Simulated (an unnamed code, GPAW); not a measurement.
# ethane-1,2-diamine between two Cu chains: current against bias, fitted and tested on a withheld row

System: ethane-1,2-diamine between two Cu chains, 12 Cu, 2 N, 8 H and 2 C in the cell. Cell as run: a = 9.048, b = 9.000, c = 32.554 Å, angles 90.0, 90.0, 90.0°, 24 atoms.

Method: unnamed-code plane waves; relaxation of the junction with the lead ends held; GPAW LCAO, PAW setups; Landauer transmission from Green's functions with principal layers (ASE), zero bias (GPAW 26.7.0). Settings shared by all rows: DZP basis, PBE, grid spacing 0.18 Å, smearing width 0.1 eV, energies (-2, 2, 0.025) eV, broadening 0.0001 eV, 1×1×3 SCF mesh, 16 k-points along the leads, period 6.9 Å, temperature 300 K. Semilocal functionals put molecular levels too near the Fermi level, so such conductances usually come out too high, and chain electrodes have a sharper density of states than real ones. The currents use the zero-bias T(E) throughout, which holds only while the bias is small against the distance to the nearest feature.

Current through one cell, from the zero-bias transmission. not self-consistent under bias; the bias window is split evenly.

Results; the value marked ? is withheld:

```tsv
bias (V)	current (μA)
0.1	0.035
0.2	0.070
0.5	0.184
1	0.416
1.5	?
2	1.625
```

Fit the rows given and predict the current at bias = 1.5 V.

**Law.** With a transmission fixed at zero bias and a window split evenly, the current is odd in the bias: the first term is the conductance and the next ones follow the change of the transmission across the window. In symbols, I = c1 V + c3 V³ + c5 V⁵, with current in μA.

**Fit.** Least squares on 5 rows gives c1 = 0.35426, c3 = 0.044283 and c5 = 0.017569.

```tsv
bias (V)	computed	fit	computed − fit
0.1	0.035	0.0355	-0.0005
0.2	0.070	0.0712	-0.0012
0.5	0.184	0.1832	0.0008
1	0.416	0.4161	-0.0001
2	1.625	1.6250	0.0000
```

In this fit the linear term is a conductance of 0.00457 G₀ (G₀ = 77.48 μS).

**Prediction.** At bias = 1.5 V the law predicts 0.8143 μA. The computed value is 0.742 μA, 0.0723 below the prediction (8.9 % of it). The row lies between fitted rows, so this is an interpolation. The miss is 110 times the rms residual of the fit, 0.0007.

So the prediction fails: the law follows the fitted rows but not this one.

Measured cost: 96 s on 1 thread of Arm Neoverse V1, shared host (GPAW, transmission, PBE, LCAO, Cu6H4CN, 24 atoms, k-mesh 1×1×3, basis dzp, transverse mesh 1×1).

[Logs are printed without paths, hosts, clocks, repeated set-up lines and the standing remarks that a program may print on its own settings, such as how far it seeks lower states.]

[Hosts, paths, dates, database ids (printed as entryN), source tags and the programs' standing remarks are cut or masked in the printed files.]
